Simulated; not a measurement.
Computed results, one entry a study.

```json
{"subject": "Stack of 2H-WTe2 under alpha-Ga2S3 ferroelectric layer, shifted by a third of the diagonal in a perpendicular field", "lattice_ang": [[3.5623, 0.0, -0.0], [-1.7811, 3.085, -0.0], [0.0, 0.0, 31.4114]], "atoms": [["Te", 0.3333, 0.6667, 0.2865], ["W", 1.0, 1.0, 0.3439], ["Te", 0.3333, 0.6667, 0.4013], ["S", 0.3333, 0.6667, 0.5229], ["Ga", 0.6667, 0.3333, 0.5573], ["S", 0.6667, 0.3333, 0.6274], ["Ga", 1.0, 1.0, 0.6765], ["S", 0.3333, 0.6667, 0.7135]], "method": "plane-wave DFT, PBE-D3(BJ), built-in PAW (and 1 further level or step)", "program": "unnamed code", "settings_of_one_run": "cutoff 420 eV, 18×18×1 k-mesh, smearing width 0.02585 eV, 2 layers, PAW set soft 2", "cost": "4 runs, 11 min in all on 4 threads of Intel Xeon at 2.50GHz (Skylake/Cascade Lake), shared host (the runs of this entry)", "notes": "The program’s warnings: xc potential rough in thin density. Semilocal functionals give gaps that are too small, and excitons are not included. Spin-orbit coupling is left out, which matters for the bands of elements this heavy.", "results": {"gap_without_field": "1.04 eV", "ionisation_energy_upper_face": "6.16 eV", "electron_affinity_upper_face": "5.12 eV", "step_between_the_vacuum_levels": "1.45 eV", "equivalent_conductor_thickness_atoms_held": "13.9 Å"}}
```

[Logs are printed without paths, hosts, clocks, repeated set-up lines and the standing remarks that a program may print on its own settings, such as how far it seeks lower states.]

[Hosts, paths, dates, database ids (printed as entryN), source tags and the programs' standing remarks are cut or masked in the printed files.]

[Maps of the electrostatic potential energy from the program leave out the sawtooth potential of an applied field or a dipole correction, so their vacuum need not be flat; planar profiles and work functions include it.]
